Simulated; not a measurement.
# Dielectric response of CaF2 (110) films, part 6 of 7

How well do thin fluorite CaF2 (110) films screen a perpendicular field?

Plane-wave DFT, PBEsol, built-in PAW.

So far. Step 33 (Relaxing in the field, 27 atoms, units 9, field 0.05 …): The dipole is 0.0907 e·Å, and the gap on the mesh 5.727 eV. Step 34 (Field on, atoms free, 27 atoms, units 9, field -0.05 …): The dipole is -0.0907 e·Å, and the gap on the mesh 5.727 eV.

### 35. Response with the atoms relaxed, 27 atoms, units 9

This step: plane-wave DFT, PBEsol, built-in PAW; response to a field along the normal, atoms relaxed.

Local field over the applied field, running mean. From the potentials at -0.05 and 0.05 V/Å; running mean over 1.93 Å, taken twice. Local field over applied field against z:

```
z (Å)  local field over applied field
  4.5                           1.000
  5.0                           0.999
  5.5                           0.997
  6.0                           0.990
  6.5                           0.962
  7.0                           0.876
  7.5                           0.765
  8.0                           0.579
  8.5                           0.368
  9.0                           0.215
  9.5                          0.0366
 10.0                         0.00155
 10.5                          0.0306
 11.0                          0.0722
 11.5                           0.174
 12.0                           0.181
 12.5                           0.166
 13.0                           0.136
 13.5                          0.0977
 14.0                           0.107
 14.5                           0.111
 15.0                           0.124
 15.5                           0.136
 16.0                           0.127
 16.5                           0.129
 17.0                           0.129
 17.5                           0.128
 18.0                           0.136
 18.5                           0.122
 19.0                           0.110
 19.5                           0.105
 20.0                           0.100
 20.5                           0.140
 21.0                           0.167
 21.5                           0.185
 22.0                           0.165
 22.5                          0.0640
 23.0                          0.0315
 23.5                        -0.00411
 24.0                          0.0550
 24.5                           0.236
 25.0                           0.386
 25.5                           0.605
 26.0                           0.781
 26.5                           0.886
 27.0                           0.968
 27.5                           0.991
 28.0                           0.997
 28.5                           0.999
 29.0                           1.000
```

The induced dipole is that of a conductor 15.57 Å thick.

### 36. Relaxing the film, 36 atoms, units 12

This step: plane-wave DFT, PBEsol, built-in PAW.

System of this step: CaF2 (110), 12 units. The cell holds 36 atoms: 12 Ca and 24 F. Cell: a = 3.861 Å, b = 5.460 Å, c = 39.234 Å, α = 90.0°, β = 90.0°, γ = 90.0°. It derives from CaF2 (fluorite CaF2). Vacuum lies along c.

The next thickness, treated alike, so that differences show the interior and the faces cancel.

Contents of input.yaml:

```yaml
crystal:
  lattice:
    - [3.86080303, 0.0, 0.0]
    - [0.0, 5.46, 0.0]
    - [0.0, 0.0, 39.234416639]
  atoms:
    - { symbol: Ca, position: [0.5, 0.5, 0.2293904376] }
    - { symbol: F, position: [0.0, 0.75, 0.2293904376] }
    - { symbol: F, position: [0.0, 0.25, 0.2293904376] }
    - { symbol: Ca, position: [0.0, 0.0, 0.2785921762] }
    - { symbol: F, position: [0.5, 0.25, 0.2785921762] }
    - { symbol: F, position: [0.5, 0.75, 0.2785921762] }
    - { symbol: Ca, position: [0.5, 0.5, 0.3277939148] }
    - { symbol: F, position: [0.0, 0.75, 0.3277939148] }
    - { symbol: F, position: [0.0, 0.25, 0.3277939148] }
    - { symbol: Ca, position: [0.0, 0.0, 0.3769956534] }
    - { symbol: F, position: [0.5, 0.25, 0.3769956534] }
    - { symbol: F, position: [0.5, 0.75, 0.3769956534] }
    - { symbol: Ca, position: [0.5, 0.5, 0.4261973921] }
    - { symbol: F, position: [0.0, 0.75, 0.4261973921] }
    - { symbol: F, position: [0.0, 0.25, 0.4261973921] }
    - { symbol: Ca, position: [0.0, 0.0, 0.4753991307] }
    - { symbol: F, position: [0.5, 0.25, 0.4753991307] }
    - { symbol: F, position: [0.5, 0.75, 0.4753991307] }
    - { symbol: Ca, position: [0.5, 0.5, 0.5246008693] }
    - { symbol: F, position: [0.0, 0.75, 0.5246008693] }
    - { symbol: F, position: [0.0, 0.25, 0.5246008693] }
    - { symbol: Ca, position: [0.0, 0.0, 0.5738026079] }
    - { symbol: F, position: [0.5, 0.25, 0.5738026079] }
    - { symbol: F, position: [0.5, 0.75, 0.5738026079] }
    - { symbol: Ca, position: [0.5, 0.5, 0.6230043466] }
    - { symbol: F, position: [0.0, 0.75, 0.6230043466] }
    - { symbol: F, position: [0.0, 0.25, 0.6230043466] }
    - { symbol: Ca, position: [0.0, 0.0, 0.6722060852] }
    - { symbol: F, position: [0.5, 0.25, 0.6722060852] }
    - { symbol: F, position: [0.5, 0.75, 0.6722060852] }
    - { symbol: Ca, position: [0.5, 0.5, 0.7214078238] }
    - { symbol: F, position: [0.0, 0.75, 0.7214078238] }
    - { symbol: F, position: [0.0, 0.25, 0.7214078238] }
    - { symbol: Ca, position: [0.0, 0.0, 0.7706095624] }
    - { symbol: F, position: [0.5, 0.25, 0.7706095624] }
    - { symbol: F, position: [0.5, 0.75, 0.7706095624] }
kpoints:
  mp_grid: { grid: [8, 6, 1] }
hamiltonian:
  xc: pbesol
scf:
  occupations: { method: fixed }
  convergence: { dr2_threshold: 1.0e-09 }
efield:
  axis: 3
  dipole_correction: true
  ramp_position: 0.97
  ramp_width: 0.06
relax:
  f_tol: 0.003
  max_steps: 100
output:
  write_potential: true
  write_density: true
  volumetric_format: npy
```

The run is started by

```
$ dft run input.yaml --threads 16 --pin off --max-ram 32768MiB --backend cpu --events-out ev --progress --plain --runs-dir out
```

Numbers of over 12 decimals in the logs are rounded to 6 here.

What it wrote:

```text
[...]
Crystal: 36 atoms, lattice volume = 827.061 Å³
Basis set: ecut = 420 eV, 16189 PW (Γ), exchange–correlation on 54×80×540 points (8 copies of the dense FFT grid, shifted against one another)
Bands: 180, of which v1, the nominal top of the filled ones, is band 144 counted from 1 (143 counted from 0)
Symmetry: 4 space group operations
k-points: 20 of 48
[...]
- { symbol: Ca, position: [0, 0.0, 0.669078] }
[...]
- { symbol: Ca, position: [0.5, 0.500000, 0.720760] }
    - { symbol: F, position: [0, 0.747810, 0.717912] }
    - { symbol: F, position: [0, 0.252190, 0.717912] }
    - { symbol: Ca, position: [0, 0.0, 0.762623] }
    - { symbol: F, position: [0.5, 0.235827, 0.767098] }
    - { symbol: F, position: [0.5, 0.764173, 0.767098] }
[key lines of the parts left out:]
SCF converged after 8 iterations
Free energy (F): -40808.916624 eV
Fermi energy:    -0.561402 eV
Dipole field:    D = -0.000000 V/Å  (p = -0.000001 e·Å, saw-weighted, corrected)
Work function:   Φ+ = 6.7523 eV   Φ− = 6.7524 eV
```

Run time: 3.2 min. Hardware: 16 threads of Arm Neoverse V1, shared host; peak memory 10 GiB.

Running mean over 1.93 Å of the planar mean; the ramp of the sawtooth is left out. Electron's electrostatic potential energy less the highest filled level against z:

z (Å), electron's electrostatic potential energy less the highest filled level (eV) and a bar from the least value:
```
        4       6.75 ##############################
        5       6.75 ##############################
        6       6.75 ##############################
        7       6.70 ##############################
        8       4.86 #######################
        9       0.08 ######
       10      -1.56 
       11      -0.93 ###
       12      -0.43 ####
       13      -0.54 ####
       14      -0.88 ###
       15      -0.65 ####
       16      -0.68 ###
       17      -0.63 ####
       18      -0.75 ###
       19      -0.64 ####
       20      -0.69 ###
       21      -0.69 ###
       22      -0.69 ###
       23      -0.64 ####
       24      -0.65 ####
       25      -0.84 ###
       26      -0.63 ####
       27      -0.41 ####
       28      -0.72 ###
       29      -1.63 
       30      -0.38 ####
       31       3.48 ##################
       32       6.64 ##############################
       33       6.75 ##############################
       34       6.75 ##############################
       35       6.75 ##############################
```

The relaxation took 6 steps and lowered the energy by 0.43 eV; the largest force on the free atoms ends at 9.2e-4 eV/Å.

The gap is 5.87 eV, with the valence edge 6.75 eV and the conduction edge 0.88 eV under the upper vacuum level.

### 37. The series together

Times are for 16 threads of Arm Neoverse V1, shared host. The runs compared:

```
no.  units  gap by band count (eV)  ionisation energy, upper face (eV)  electron affinity, upper face (eV)     time  memory (GiB)
  1      4                   5.887                               6.859                              0.9713     25 s           2.5
  2      5                   5.788                               6.704                              0.9168     38 s           3.2
  3      6                   5.864                               6.772                              0.9077     57 s           4.0
  4      7                   5.849                               6.743                              0.8935     62 s           4.8
  5      9                   5.865                               6.751                              0.8860  1.7 min           6.8
  6     12                   5.869                               6.752                              0.8831  3.2 min            10
```

The valence density, planar mean (4) oscillates, so the rows of the table below give means over windows of 1.93 Å about each position, cut where the curve ends. Its maxima inside the range that stand out by 2 % of the span (Å: e/Å³): 9.1: 1.20, 11.0: 1.20, 12.8: 1.20, 14.7: 1.20. Its minima: 10.0: 0.201, 11.9: 0.129, 13.8: 0.201.

The runs together. The valence density, planar mean by z; means over each step:

```csv
z (Å),4 (e/Å³),5 (e/Å³),6 (e/Å³),7 (e/Å³),9 (e/Å³),12 (e/Å³)
4.83,3.9e-6,4.1e-6,3.8e-6,3.7e-6,3.3e-6,3.0e-6
6.76,0.00200,0.00195,0.00189,0.00181,0.00161,0.00144
8.69,0.535,0.532,0.532,0.526,0.521,0.509
10.62,0.614,0.615,0.613,0.615,0.617,0.620
12.55,0.586,0.590,0.590,0.590,0.590,0.591
14.48,0.601,0.594,0.595,0.595,0.596,0.596
16.41,0.0224,0.597,0.589,0.594,0.593,0.594
18.34,2.8e-5,0.0223,0.600,0.591,0.593,0.596
20.27,0,2.9e-5,0.0210,0.597,0.594,0.592
22.20,0,0,2.8e-5,0.0202,0.591,0.593
```

### 38. The relaxed film, single point, 36 atoms, units 12

The next thickness, treated alike, so that differences show the interior and the faces cancel.

Contents of input.yaml:

```yaml
crystal:
  lattice:
    - [3.86080303, 0.0, 0.0]
    - [0.0, 5.46, 0.0]
    - [0.0, 0.0, 39.234416639]
  atoms:
    - { symbol: Ca, position: [0.5, 0.5, 0.2373772894] }
    - { symbol: F, position: [0.0, 0.7358271289, 0.2329023944] }
    - { symbol: F, position: [0.0, 0.2641728711, 0.2329023944] }
    - { symbol: Ca, position: [0.0, 0.0, 0.2792400778] }
    - { symbol: F, position: [0.5, 0.2478100375, 0.2820877635] }
    - { symbol: F, position: [0.5, 0.7521899625, 0.2820877635] }
    - { symbol: Ca, position: [0.5, 0.5, 0.3309221786] }
    - { symbol: F, position: [0.0, 0.7492002584, 0.3297900598] }
    - { symbol: F, position: [0.0, 0.2507997416, 0.3297900598] }
    - { symbol: Ca, position: [0.0, 0.0, 0.3782216471] }
    - { symbol: F, position: [0.5, 0.249033346, 0.3787390834] }
    - { symbol: F, position: [0.5, 0.750966654, 0.3787390834] }
    - { symbol: Ca, position: [0.5, 0.5, 0.4273419555] }
    - { symbol: F, position: [0.0, 0.7492037682, 0.4271089828] }
    - { symbol: F, position: [0.0, 0.2507962318, 0.4271089828] }
    - { symbol: Ca, position: [0.0, 0.0, 0.4756227683] }
    - { symbol: F, position: [0.5, 0.2491536662, 0.4757554636] }
    - { symbol: F, position: [0.5, 0.7508463338, 0.4757554636] }
    - { symbol: Ca, position: [0.5, 0.5, 0.5243772239] }
    - { symbol: F, position: [0.0, 0.7491536655, 0.5242445401] }
    - { symbol: F, position: [0.0, 0.2508463345, 0.5242445401] }
    - { symbol: Ca, position: [0.0, 0.0, 0.5726580382] }
    - { symbol: F, position: [0.5, 0.2492037588, 0.5728910202] }
    - { symbol: F, position: [0.5, 0.7507962412, 0.5728910202] }
    - { symbol: Ca, position: [0.5, 0.5, 0.6217783487] }
    - { symbol: F, position: [0.0, 0.7490333384, 0.6212609172] }
    - { symbol: F, position: [0.0, 0.2509666616, 0.6212609172] }
    - { symbol: Ca, position: [0.0, 0.0, 0.66907782] }
    - { symbol: F, position: [0.5, 0.2492002535, 0.6702099398] }
    - { symbol: F, position: [0.5, 0.7507997465, 0.6702099398] }
    - { symbol: Ca, position: [0.5, 0.5, 0.7207599225] }
    - { symbol: F, position: [0.0, 0.7478100387, 0.7179122371] }
    - { symbol: F, position: [0.0, 0.2521899613, 0.7179122371] }
    - { symbol: Ca, position: [0.0, 0.0, 0.7626227122] }
    - { symbol: F, position: [0.5, 0.2358271289, 0.7670976069] }
    - { symbol: F, position: [0.5, 0.7641728711, 0.7670976069] }
kpoints:
  mp_grid: { grid: [8, 6, 1] }
hamiltonian:
  xc: pbesol
scf:
  occupations: { method: fixed }
  convergence: { dr2_threshold: 1.0e-09 }
efield:
  axis: 3
  dipole_correction: true
  ramp_position: 0.97
  ramp_width: 0.06
output:
  eigenvalues: true
  dos: { projected: true, e_range: [-7, 7] }
  write_potential: true
  write_density: true
  volumetric_format: npy
checkpoint:
  write: end12.run
  compress: false
  write_wavefunctions: false
```

What it wrote:

```text
[...]
Crystal: 36 atoms, lattice volume = 827.061 Å³
Basis set: ecut = 420 eV, 16189 PW (Γ)
Bands: 180, of which v1, the nominal top of the filled ones, is band 144 counted from 1 (143 counted from 0)
Symmetry: 4 space group operations
k-points: 20 of 48
[...]
k-point 1: bands = [... 140 lower, -1.2940, -1.2837, -0.7060, -0.7060, 5.4508, 5.4569, 6.3868, 6.5091, ... 32 higher]
  k-point 2: bands = [... 140 lower, -1.2882, -1.2822, -1.0484, -1.0482, 5.8373, 5.8423, 6.8372, 7.0711, ... 32 higher]
  k-point 19: bands = [... 140 lower, -1.2020, -1.2020, -1.2006, -1.2006, 7.2482, 7.2482, 7.3253, 7.3253, ... 32 higher]
[key lines of the parts left out:]
SCF converged after 10 iterations
Free energy (F): -40808.917641 eV
Fermi energy:    -0.561523 eV
Dipole field:    D = -0.000002 V/Å  (p = -0.000010 e·Å, saw-weighted, corrected)
Work function:   Φ+ = 6.7527 eV   Φ− = 6.7527 eV
```

The job ended after 54 s (16 threads; peak memory 10 GiB).

Running mean over 1.93 Å of the planar mean; the ramp of the sawtooth is left out. Table of electron's electrostatic potential energy less the highest filled level by z:

z (Å), electron's electrostatic potential energy less the highest filled level (eV) and a bar from the least value:
```
        4       6.75 ##############################
        5       6.75 ##############################
        6       6.75 ##############################
        7       6.70 ##############################
        8       4.86 #######################
        9       0.08 ######
       10      -1.56 
       11      -0.93 ###
       12      -0.43 ####
       13      -0.54 ####
       14      -0.88 ###
       15      -0.65 ####
       16      -0.68 ###
       17      -0.63 ####
       18      -0.75 ###
       19      -0.64 ####
       20      -0.69 ###
       21      -0.69 ###
       22      -0.69 ###
       23      -0.64 ####
       24      -0.65 ####
       25      -0.84 ###
       26      -0.63 ####
       27      -0.41 ####
       28      -0.72 ###
       29      -1.63 
       30      -0.38 ####
       31       3.48 ##################
       32       6.64 ##############################
       33       6.75 ##############################
       34       6.75 ##############################
       35       6.75 ##############################
```

The gap is 5.87 eV, with the valence edge 6.75 eV and the conduction edge 0.89 eV under the upper vacuum level.

### 39. Single point, 36 atoms, units 12, field 0.05 V/Å

Edit input.yaml of step 38 so:

```diff
@@ -48,3 +48,3 @@
   occupations: { method: fixed }
-  convergence: { dr2_threshold: 1.0e-09 }
+  convergence: { dr2_threshold: 1.0e-10 }
 efield:
@@ -54,5 +54,4 @@
   ramp_width: 0.06
+  amplitude: 0.05
 output:
-  eigenvalues: true
-  dos: { projected: true, e_range: [-7, 7] }
   write_potential: true
@@ -60,5 +59 @@
   volumetric_format: npy
-checkpoint:
-  write: end12.run
-  compress: false
-  write_wavefunctions: false
```

What it wrote:

```text
[...]
Crystal: 36 atoms, lattice volume = 827.061 Å³
Basis set: ecut = 420 eV, 16189 PW (Γ)
Bands: 180, of which v1, the nominal top of the filled ones, is band 144 counted from 1 (143 counted from 0)
Symmetry: 4 space group operations
k-points: 20 of 48
[...]
k-point 0: bands = [... 140 lower, -1.0924, -1.0004, -0.7859, -0.3373, 5.0125, 5.5969, 6.0367, 6.2520, ... 32 higher]
  k-point 1: bands = [... 140 lower, -1.1636, -1.0886, -0.9303, -0.4817, 5.1550, 5.7451, 6.1973, 6.4651, ... 32 higher]
  k-point 2: bands = [... 140 lower, -1.2716, -1.1804, -1.0853, -0.8246, 5.5391, 6.1344, 6.6252, 6.8992, ... 32 higher]
  k-point 19: bands = [... 140 lower, -1.1964, -1.1650, -1.0475, -0.9871, 7.0776, 7.1640, 7.1793, 7.3204, ... 32 higher]
[key lines of the parts left out:]
SCF converged after 13 iterations
Free energy (F): -40808.919568 eV
Fermi energy:    -0.337286 eV
Dipole field:    D = 0.016866 V/Å  (p = 0.077089 e·Å, saw-weighted, corrected)
```

Run time: 60 s. Hardware: 16 threads; peak memory 10 GiB; 16 min of CPU time.

The dipole is 0.0771 e·Å, and the gap on the mesh 5.350 eV.

### 40. Single point, 36 atoms, units 12, field -0.05 V/Å

Edit input.yaml of step 39 so:

```diff
@@ -54,3 +54,3 @@
   ramp_width: 0.06
-  amplitude: 0.05
+  amplitude: -0.05
 output:
```

What it wrote:

```text
[...]
Crystal: 36 atoms, lattice volume = 827.061 Å³
Basis set: ecut = 420 eV, 16189 PW (Γ)
Bands: 180, of which v1, the nominal top of the filled ones, is band 144 counted from 1 (143 counted from 0)
Symmetry: 4 space group operations
k-points: 20 of 48
[...]
k-point 0: bands = [... 140 lower, -1.0924, -1.0004, -0.7858, -0.3373, 5.0125, 5.5970, 6.0380, 6.2522, ... 32 higher]
  k-point 1: bands = [... 140 lower, -1.1636, -1.0886, -0.9303, -0.4817, 5.1550, 5.7451, 6.1988, 6.4652, ... 32 higher]
  k-point 2: bands = [... 140 lower, -1.2716, -1.1804, -1.0853, -0.8246, 5.5393, 6.1343, 6.6267, 6.8988, ... 32 higher]
  k-point 19: bands = [... 140 lower, -1.1964, -1.1650, -1.0475, -0.9871, 7.0776, 7.1643, 7.1792, 7.3204, ... 32 higher]
[key lines of the parts left out:]
SCF converged after 13 iterations
Free energy (F): -40808.919569 eV
Fermi energy:    -0.337295 eV
Dipole field:    D = -0.016871 V/Å  (p = -0.077112 e·Å, saw-weighted, corrected)
```

Wall time 60 s (16 threads); peak memory 10 GiB; 16 min of CPU time.

The dipole is -0.0771 e·Å, and the gap on the mesh 5.350 eV.

### 41. Response with the atoms held, 36 atoms, units 12

This step: plane-wave DFT, PBEsol, built-in PAW; response to a field along the normal, atoms held.

Local field over the applied field, running mean. From the potentials at -0.05 and 0.05 V/Å; running mean over 1.93 Å, taken twice. Table of local field over applied field by z:

z (Å), local field over applied field and a bar from the least value:
```
        5      0.999 ##############################
        6      0.991 ##############################
        7      0.930 ##########################
        8      0.735 #################
        9      0.504 #####
       10      0.412 
       11      0.422 #
       12      0.436 #
       13      0.432 #
       14      0.429 #
       15      0.431 #
       16      0.432 #
       17      0.431 #
       18      0.431 #
       19      0.431 #
       20      0.432 #
       21      0.431 #
       22      0.431 #
       23      0.432 #
       24      0.432 #
       25      0.430 #
       26      0.431 #
       27      0.436 #
       28      0.427 #
       29      0.411 
       30      0.468 ###
       31      0.676 ##############
       32      0.897 #########################
       33      0.985 #############################
       34      0.999 ##############################
```

The induced dipole is that of a conductor 13.24 Å thick.

### 42. Electronic ε from the series

This step: plane-wave DFT, PBEsol, built-in PAW; permittivity from the thickness series, atoms held.

Each added layer adds t(1 − 1/ε) to the dipole term, so the slope against thickness gives ε without a choice of where the film ends.

Numbers from this step:

| Property | Result |
| --- | --- |
| slope | 0.5692 |
| intercept of the fit | 1.310 Å |
| ε of the interior | 2.321 |

The equivalent conductor thickness by distance between the outer atoms:

```
distance between the outer atoms (Å)  equivalent conductor thickness (Å)
                                5.73                                4.56
                                7.62                                5.66
                                9.53                                6.73
                               11.43                                7.82
                               15.24                                9.98
                               20.96                                13.2
```

By hand, from the thinnest and the thickest film: slope = (13.237 − 4.558) / (20.959 − 5.728) = 0.570, so ε = 1/(1 − 0.570) = 2.32.

### 43. Static ε from the series

This step: plane-wave DFT, PBEsol, built-in PAW; permittivity from the thickness series, atoms relaxed.

The same fit for the relaxed films. The nearer its slope lies to 1, the more ε hangs on small errors.

Numbers from this step:

```
slope                : 0.8855
intercept of the fit : 2.081 Å
ε of the interior    : 8.736
```

The equivalent conductor thickness by distance between the outer atoms:

| distance between the outer atoms (Å) | equivalent conductor thickness (Å) |
| --- | --- |
| 5.73 | 7.14 |
| 9.53 | 10.5 |
| 15.24 | 15.6 |

By hand, from the thinnest and the thickest film: slope = (15.568 − 7.139) / (15.241 − 5.728) = 0.886, so ε = 1/(1 − 0.886) = 8.78. One nm of such a film has the capacitance of 3.9/8.78 = 0.44 nm of SiO₂ (its equivalent oxide thickness).

(Part 6 of 7 ends here.)

[Logs are printed without paths, hosts, clocks, repeated set-up lines and the standing remarks that a program may print on its own settings, such as how far it seeks lower states.]

[Hosts, paths, dates, database ids (printed as entryN), source tags and the programs' standing remarks are cut or masked in the printed files.]

[Maps of the electrostatic potential energy from the program leave out the sawtooth potential of an applied field or a dipole correction, so their vacuum need not be flat; planar profiles and work functions include it.]
